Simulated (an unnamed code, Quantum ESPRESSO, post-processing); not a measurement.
```json
{"subject": "Ballistic transmission: 1 layers of Mo in Au(111), on the host's sites", "lattice_ang": [[2.9486, 0.0, 0.0], [1.4743, 2.5536, 0.0], [0.0, 0.0, 35.8011]], "atoms": [["Au", 0.0, 0.0, 0.0], ["Au", 0.3333, 0.3333, 0.0672], ["Au", 0.6667, 0.6667, 0.1345], ["Au", 0.0, 0.0, 0.2017], ["Au", 0.3333, 0.3333, 0.269], ["Au", 0.6667, 0.6667, 0.3362], ["Mo", 0.0, 0.0, 0.3991], ["Au", 0.3333, 0.3333, 0.462], ["Au", 0.6667, 0.6667, 0.5293], ["Au", 0.0, 0.0, 0.5965], ["Au", 0.3333, 0.3333, 0.6638], ["Au", 0.6667, 0.6667, 0.731], ["Au", 0.0, 0.0, 0.7983], ["Au", 0.3333, 0.3333, 0.8655], ["Au", 0.6667, 0.6667, 0.9328]], "method": "plane-wave DFT, PBE, JTH PAW pseudopotentials (and 3 further levels or steps)", "program": "Quantum ESPRESSO 7.5, the unnamed code and post-processing", "settings_of_one_run": "cutoff 45 Ry, smearing, Marzari-Vanderbilt smearing, smearing width 0.01 Ry, SCF threshold 1.00e-7 Ry, jth-pbe-2.0 potentials, 9×9×1 k-mesh, mpi ranks 4, pools 4, omp threads 1, 1 layers", "notes": "unnamed code finds a step of 34 meV across the lead’s period inside the junction cell: the lead is too short to be bulk-like, which bears on both codes. The mean rests on 10 distinct points, the heaviest weighing 0.19, and the mesh was not tested, so even the second digit is unsure. The geometry is as built, not relaxed, and the leads are short. Spin-orbit coupling is left out; depending on the atoms that carry the levels of interest, it can split and shift them by tenths of an eV to an eV or more.", "results": {"conductance_from_t_at_the_fermi_level_a_cell": "0.677 G₀", "conductance_per_area": "696 S/μm²", "lead_channels_per_spin": "0.89", "the_same_conductance_by_dft": "0.676 G₀"}}
```

Wall times in the study that this comes from, which may hold more runs than are used here (PBE, MoAu14, 15 atoms), on shared hosts:

| program | run | k-mesh | cutoff | hardware | wall time |
| --- | --- | --- | --- | --- | --- |
| unnamed code | SCF and transmission | 9×9×1 | 420 eV | 4 threads of Arm Neoverse V2 | 12 s |

Each time is that of one step. Some steps read the files of earlier runs, which need not all be listed here.

[Logs are printed without paths, hosts, clocks, repeated set-up lines and the standing remarks that a program may print on its own settings, such as how far it seeks lower states.]

[Hosts, paths, dates, database ids (printed as entryN), source tags and the programs' standing remarks are cut or masked in the printed files.]

[Maps of the electrostatic potential energy from the unnamed code leave out the sawtooth potential of an applied field or a dipole correction, so their vacuum need not be flat; planar profiles and work functions include it.]
